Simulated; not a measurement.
# YI3 (model cell, started as ReO3 type): a soft mode frozen in, part 2 of 2

Aim: this structure of YI3 (model cell, started as ReO3 type) is to be tested for unstable modes, and one is followed downhill.

DFT LDA, scalar-relativistic, plane waves, PAW; PAW set soft_1.

So far, highest frequency on the path or at a solved wavevector (cm⁻¹): step 2 (response at finite wavevector) 211. Also lowest frequency on the path (cm⁻¹): step 2 -23.5.

The structure was built from a prototype and need not be the compound's stable phase.

## 6. Relaxation from the frozen mode

Starting from the lowest point found, all atoms and the cell are let go, so that strain and other modes of the same symmetry can join in.

File input.yaml:

```yaml
crystal:
  lattice:
    - [-5.8781450796, 0.0, 0.0]
    - [0.0, -5.8781450796, -5.8781450796]
    - [0.0, -5.8781450796, 5.8781450796]
  atoms:
    - { symbol: "Y", position: [0.0, 0.0, 0.0] }
    - { symbol: "Y", position: [0.0, 0.5, 0.5] }
    - { symbol: I, position: [0.5, 0.5, 0.5] }
    - { symbol: I, position: [0.5, 1.0, 1.0] }
    - { symbol: I, position: [0.0, 0.1989634917, 0.3010365083] }
    - { symbol: I, position: [0.0, 0.8010365083, 0.6989634917] }
    - { symbol: I, position: [1.0, 0.3010365083, 0.8010365083] }
    - { symbol: I, position: [1.0, 0.6989634917, 0.1989634917] }
kpoints:
  mp_grid: { grid: [6, 4, 4] }
hamiltonian:
  xc: lda
  pseudopotentials: { kind: paw, paw: { folder: soft_1 }, xc_functional: pbe }
scf:
  occupations: { method: fixed }
output:
  forces: true
  stress: true
  eigenvalues: true
relax:
  adjacent_minimum: "off"
  f_tol: 0.002
  max_steps: 120
  cell: { stress_tol: 0.03 }
```

Run with:

```
> dft run input.yaml --threads 4 --pin off --max-ram 10240MiB --backend cpu --events-out ev --progress --plain --runs-dir out
```

Numbers of over 12 decimals in the logs are rounded to 6 here.

What it wrote:

```text
[...]
Crystal: 8 atoms, lattice volume = 406.210 Å³
Basis set: ecut = 420 eV, 7843 PW (Γ)
Bands: 75, of which v1, the nominal top of the filled ones, is band 62 counted from 1 (61 counted from 0)
Symmetry: 16 space group operations
[...]
k-points: 24 of 96
[...]
SCF iter   1: F=—  HF=-51640.161382 eV  |F-HF|=—  |Δ(HF+E_count)|=         —  Δρ=3.56e-2  dr2=1.66e1  ethr=3.10e-3  ⟨swp⟩=5.0  Hψ=5665  notcnv=0  defer=229
[...]
SCF iter   9: F=-51636.708484 eV  HF=-51636.708484 eV  |F-HF|=1.34e-7  |Δ(HF+E_count)|=   1.59e-6  Δρ=2.90e-6  dr2=8.68e-8  ethr=8.06e-11  ⟨swp⟩=18.2  Hψ=10672  notcnv=0
SCF 1 converged in 9 iterations: F = -51636.708484 eV  dr2 = 8.68e-8
[...]
relax step   1: F+E_penalty+E_count = -51636.70848435 eV  Δ(F+E_penalty+E_count) = +0.000e0 eV  max|allowed force component| = 2.857e-2 eV/Å  Δτ_max = 0.0000 Å  P = -0.988 GPa  Ω = 406.210 Å³  (9 SCF iters, dr2 threshold 1.00e-7 eV, accepted)
Crystal: 8 atoms, lattice volume = 384.911 Å³
Basis set: ecut = 420 eV, 7523 PW (Γ)
[...]
iter 1 solved again at ethr=9.41e-5 eV; its pass at ethr=3.10e-3 eV (dr2=1.17e-1 eV) is discarded
[...]
SCF iter   7: F=-51636.854445 eV  HF=-51636.854445 eV  |F-HF|=1.79e-7  |Δ(HF+E_count)|=   1.93e-6  Δρ=2.75e-6  dr2=6.12e-8  ethr=6.45e-10  ⟨swp⟩=15.4  Hψ=9798  notcnv=0
SCF 2 converged in 7 iterations: F = -51636.854445 eV  dr2 = 6.12e-8
relax step   2: F+E_penalty+E_count = -51636.85444528 eV  Δ(F+E_penalty+E_count) = -1.460e-1 eV  max|allowed force component| = 1.270e-1 eV/Å  Δτ_max = 0.1299 Å  P = -0.076 GPa  Ω = 384.911 Å³  energy of the carried Pulay correction = +2.173e-3 eV  (7 SCF iters, dr2 threshold 8.00e-7 eV, accepted)
Crystal: 8 atoms, lattice volume = 374.779 Å³
Basis set: ecut = 420 eV, 7347 PW (Γ)
[...]
SCF iter   6: F=-51636.939271 eV  HF=-51636.939271 eV  |F-HF|=4.94e-7  |Δ(HF+E_count)|=   1.27e-6  Δρ=7.19e-6  dr2=3.68e-7  ethr=6.45e-10  ⟨swp⟩=14.6  Hψ=11778  notcnv=0
SCF 3 converged in 6 iterations: F = -51636.939271 eV  dr2 = 3.68e-7
[...]
relax step   3: F+E_penalty+E_count = -51636.93927145 eV  Δ(F+E_penalty+E_count) = -8.483e-2 eV  max|allowed force component| = 1.407e-2 eV/Å  Δτ_max = 0.1953 Å  P = -0.148 GPa  Ω = 374.779 Å³  energy of the carried Pulay correction = +3.278e-3 eV  (6 SCF iters, dr2 threshold 8.00e-7 eV, accepted)
[...]
relax step   4: F+E_penalty+E_count = -51636.93909382 eV  Δ(F+E_penalty+E_count) = +1.776e-4 eV  max|allowed force component| = 5.349e-2 eV/Å  Δτ_max = 0.0551 Å  P = +0.029 GPa  Ω = 369.626 Å³  energy of the carried Pulay correction = +3.860e-3 eV  (6 SCF iters, dr2 threshold 1.06e-7 eV, rejected (line search))
[...]
relax step   5: F+E_penalty+E_count = -51636.94222291 eV  Δ(F+E_penalty+E_count) = -2.951e-3 eV  max|allowed force component| = 7.436e-3 eV/Å  Δτ_max = 0.0189 Å  P = +0.018 GPa  Ω = 371.650 Å³  energy of the carried Pulay correction = +3.630e-3 eV  (9 SCF iters, accepted)
[...]
relax step   6: F+E_penalty+E_count = -51636.94227274 eV  Δ(F+E_penalty+E_count) = -4.983e-5 eV  max|allowed force component| = 2.793e-4 eV/Å  Δτ_max = 0.0035 Å  P = -0.000 GPa  Ω = 371.693 Å³  energy of the carried Pulay correction = +3.625e-3 eV  (5 SCF iters, dr2 threshold 3.46e-9 eV, accepted)
[...]
SCF iter   6: F=-51636.938685 eV  HF=-51636.938685 eV  |F-HF|=1.46e-11  |Δ(HF+E_count)|=  4.37e-11  Δρ=2.39e-8  dr2=6.68e-12  ethr=1.00e-12  ⟨swp⟩=6.0  Hψ=7486  notcnv=0
SCF 7 converged in 6 iterations: F = -51636.938685 eV  dr2 = 6.68e-12
relax step   7: F+E_penalty+E_count = -51636.93868534 eV  Δ(F+E_penalty+E_count) = +3.587e-3 eV  max|allowed force component| = 2.451e-4 eV/Å  Δτ_max = 0.0000 Å  P = -0.002 GPa  Ω = 371.693 Å³  stress off target by 3.03e-3 GPa  SCF on the basis re-selected at this cell (its energy is not comparable with the rows above)  (6 SCF iters)
basis re-selected at this cell: Δ(F+E_penalty+E_count) = +3.587e-3 eV, ΔP = -0.001 GPa vs the last step (what re-selecting the basis moved, of the pressure what is left beyond the Pulay correction that the steps carried, after the strain that the cell walked since its last selection, with what the two solves' SCF thresholds leave and, on support functions, any second-order correction that the steps lacked; it is no measure of the basis error at this ecutwfc). The dense FFT grid was sized anew with the basis: this SCF ran on 40×54×54 points, the steps before it on 40×60×60, so part of this shift can come from that change (see relax.cell in the input reference). [rest of the remark cut]
SCF converged after 6 iterations
Free energy (F): -51636.938685 eV
[...]
Internal energy: -51636.938685 eV  (E = F + TS)
E sigma→0 (E₀):  -51636.938685 eV
Fermi energy:    3.525447 eV
[...]
--- Forces (eV/Å), atoms counted from 1 ---
  atom   1  Y     -0.00000000    -0.00000000    -0.00000000
  atom   2  Y      0.00000000    -0.00000000    -0.00000000
  atom   3  I     -0.00000000    -0.00000000     0.00000000
  atom   4  I      0.00000000     0.00000000     0.00000000
  atom   5  I     -0.00000000     0.00000000     0.00024509
  atom   6  I      0.00000000    -0.00000000    -0.00024509
  atom   7  I     -0.00000000    -0.00024509    -0.00000000
  atom   8  I      0.00000000     0.00024509     0.00000000
  max |Σ_I F_I| component: 1.90e-19 eV/Å
--- Stress (GPa, compression-positive) ---
        0.000999       0.000000      -0.000000
        0.000000      -0.003027      -0.000000
       -0.000000      -0.000000      -0.003027
  P = ⅓ Tr σ = -0.0017 GPa (-0.017 kbar)
--- Band table (eV; the first three rows and the last of 24) ---
  k-point 0: bands = [... 58 lower, 2.7892, 2.8806, 3.3028, 3.3028, 5.5066, 5.5066, 5.7653, 6.3075, ... 9 higher]
  k-point 1: bands = [... 58 lower, 2.7279, 2.7765, 2.9258, 3.1865, 5.6999, 5.7064, 6.0772, 6.5791, ... 9 higher]
  k-point 2: bands = [... 58 lower, 2.5537, 2.5537, 3.0678, 3.0678, 6.1736, 6.1736, 6.1819, 6.1819, ... 9 higher]
  k-point 23: bands = [... 58 lower, 2.4275, 2.4275, 3.3924, 3.3924, 6.3450, 6.3450, 6.9608, 6.9608, ... 9 higher]
--- Relaxed structure (6 steps of the walk, 5 accepted, 1 SCFs on fresh bases) ---
  F+E_penalty+E_count = -51636.93868534 eV   max|allowed force component| = 2.451e-4 eV/Å   (the final SCF, on the basis selected at the relaxed cell)
  cell:  # Å, volume = 371.6935 Å³
    - [-5.883084, 0, 0]
    - [0, -5.620500, -5.620500]
    - [0, -5.620500, 5.620500]
  atoms:
    - { symbol: Y, position: [0, 8.807311326127692e-19, 2.9050293902934267e-19] }
    - { symbol: Y, position: [0, 0.5, 0.5] }
    - { symbol: I, position: [0.500000, 0.5, 0.5] }
    - { symbol: I, position: [0.500000, 1.0, 1.0] }
    - { symbol: I, position: [0, 0.169390, 0.330610] }
    - { symbol: I, position: [0, 0.830610, 0.669390] }
    - { symbol: I, position: [1.000000, 0.330610, 0.830610] }
    - { symbol: I, position: [1.000000, 0.669390, 0.169390] }
```

Elapsed: 82 s, on 4 threads of Arm Neoverse V2, shared host; peak memory 1.2 GiB.

Relaxation path:

| step | energy less that of the first step (eV) | largest force component (eV/Å) | pressure (GPa) | volume (Å³) |
| --- | --- | --- | --- | --- |
| 1 | 0.0000 | 0.0286 | -0.99 | 406.21 |
| 2 | -0.1460 | 0.1270 | -0.08 | 384.91 |
| 3 | -0.2308 | 0.0141 | -0.15 | 374.78 |
| 4 | -0.2306 | 0.0535 | 0.03 | 369.63 |
| 5 | -0.2337 | 0.0074 | 0.02 | 371.65 |
| 6 | -0.2338 | 0.0003 | 0.00 | 371.69 |
| 7* | -0.2302 | 0.0002 | 0.00 | 371.69 |

Relaxation steps marked * repeat the geometry before them on a plane-wave basis chosen anew for their cell, so energy and pressure can jump there. Relaxation step 4 was tried and not accepted.

Forces are held to the 16 operations that the run works with; a distortion that breaks them can't arise in this run.

```
     cell as run  before  after  change
           a (Å)   5.878  5.883  +0.1 %
           b (Å)   8.313  7.949  -4.4 %
           c (Å)   8.313  7.949  -4.4 %
volume (Å³/atom)   50.78  46.46  -8.5 %
```

The atoms that moved most (Å, as changes of fractional coordinates times the final cell):

```
atom     dx      dy      dz  length
  I7  0.000  -0.332   0.000   0.332
  I6  0.000   0.000  -0.332   0.332
  I5  0.000   0.000   0.332   0.332
  I8  0.000   0.332   0.000   0.332
```

Final coordinates:

```cif
data_structure
_symmetry_space_group_name_H-M 'P 1'
_symmetry_Int_Tables_number 1
_cell_length_a 5.8831
_cell_length_b 7.9486
_cell_length_c 7.9486
_cell_angle_alpha 90.000
_cell_angle_beta 90.000
_cell_angle_gamma 90.000
_cell_volume 371.69
loop_
_atom_site_label
_atom_site_type_symbol
_atom_site_fract_x
_atom_site_fract_y
_atom_site_fract_z
_atom_site_occupancy
Y1 Y 0.00000 0.00000 0.00000 1
Y2 Y 0.00000 0.50000 0.50000 1
I3 I 0.50000 0.50000 0.50000 1
I4 I 0.50000 0.00000 0.00000 1
I5 I 0.00000 0.16939 0.33061 1
I6 I 0.00000 0.83061 0.66939 1
I7 I 0.00000 0.33061 0.83061 1
I8 I 0.00000 0.66939 0.16939 1
```

This step gave:

- pressure: -0.001685 GPa
- gap on the k-mesh: 1.981 eV
- volume per atom: 46.46 Å³

The distorted start has space group P4/mbm; the relaxation ends in P4/mbm.

## 7. The new phase in its own primitive cell

The relaxed structure is symmetrised, reduced to its primitive cell and relaxed tightly, as its phonons need.

input.yaml, the sections that differ from step 6:

```yaml
crystal:
  lattice:
    - [7.9485871945, 0.0, 0.0]
    - [0.0, 7.9485871945, 0.0]
    - [0.0, 0.0, 5.8830841436]
  atoms:
    - { symbol: "Y", position: [0.0, 0.0, 0.0] }
    - { symbol: "Y", position: [0.5, 0.5, 0.0] }
    - { symbol: I, position: [0.5, 0.5, 0.5] }
    - { symbol: I, position: [0.0, 0.0, 0.5] }
    - { symbol: I, position: [0.1693895841, 0.3306104159, 0.0] }
    - { symbol: I, position: [0.8306104159, 0.6693895841, 0.0] }
    - { symbol: I, position: [0.3306104159, 0.8306104159, 0.0] }
    - { symbol: I, position: [0.6693895841, 0.1693895841, 0.0] }
kpoints:
  mp_grid: { grid: [4, 4, 6] }
relax:
  adjacent_minimum: "off"
  f_tol: 0.001
  max_steps: 60
  cell: { stress_tol: 0.01 }
# hamiltonian, scf, output: as in step 6
```

What it wrote:

```text
[...]
Crystal: 8 atoms, lattice volume = 371.693 Å³
Basis set: ecut = 420 eV, 7283 PW (Γ)
Bands: 75, of which v1, the nominal top of the filled ones, is band 62 counted from 1 (61 counted from 0)
Symmetry: 16 space group operations
[...]
k-points: 24 of 96
[...]
- [0.0, 7.9485871945, 0.0]
    - [0.0, 0.0, 5.8830841436]
  atoms:
    - { symbol: Y, position: [0.0, 0.0, 0.0] }
    - { symbol: Y, position: [0.5, 0.5, 0.0] }
    - { symbol: I, position: [0.5, 0.5, 0.5] }
    - { symbol: I, position: [0.0, 0.0, 0.5] }
    - { symbol: I, position: [0.1693895841, 0.330610, 0.0] }
    - { symbol: I, position: [0.8306104159, 0.6693895841, 0.0] }
    - { symbol: I, position: [0.330610, 0.8306104159, 0.0] }
    - { symbol: I, position: [0.6693895841, 0.1693895841, 0.0] }
[key lines of the parts left out:]
SCF converged after 7 iterations
Free energy (F): -51636.938685 eV
Fermi energy:    3.525447 eV
P = ⅓ Tr σ = -0.0017 GPa (-0.017 kbar)
```

The job ended after 26 s (4 threads; peak memory 1.1 GiB).

Little changed from the start: no atom moved by 0.005 Å and no cell edge by 0.1 %.

Numbers from this step:

```
direct gap on mesh : 2.204 eV
```

The largest force component left is 0.17 meV/Å and the pressure is -0.002 GPa, within the tolerances set. The cell now holds 46.46 Å³/atom.

## 8. What came out

| Property | Result |
| --- | --- |
| unstable mode of the parent | q = (0, -0.5, -0.5), 24i cm⁻¹ |
| depth at the lowest point sampled | 13.5 meV/atom |
| largest atomic shift at that point | 0.6 Å |
| space group reached (within 0.01 Å) | P4/mbm |
| energy gained over the parent (first relaxation, on the mesh of the frozen mode) | 42.3 meV/atom |
| volume per atom, phase reached | 46.5 Å³ |
| gap on the k-mesh, phase reached | 1.98 eV |

**Reading.** Along this mode the structure falls into P4/mbm, 42.3 meV/atom below the parent. At the parent's cell the well is 13.55 meV/atom deep on the steps tried, with its lowest point at a shift of 0.6 Å. That is the last step tried, so the steps alone don't bracket the bottom of the well. Relaxing atoms and cell changes the gain by +28.78 meV/atom against the lowest step (energies at zero smearing). Most of the total comes from this relaxation. The modes of the phase reached were not computed on this path. Of the 4 patterns followed to their end from this parent, this one ends 81.7 meV/atom above the lowest, R-3c. Another end point lies within 1 meV/atom; how such a difference moves with mesh and cutoff was not tested. Each path keeps the symmetry of its pattern, so a lower phase may lie along a pattern not tried. Spin-orbit coupling is left out, which can matter for the heavy elements here. The PAW files were made for PBE and serve the other functionals too. The starting cell was built on a prototype and not taken from a measurement, so the phase need not exist.

[Logs are printed without paths, hosts, clocks, repeated set-up lines and the standing remarks that a program may print on its own settings, such as how far it seeks lower states.]

[Hosts, paths, dates, database ids (printed as entryN), source tags and the programs' standing remarks are cut or masked in the printed files.]
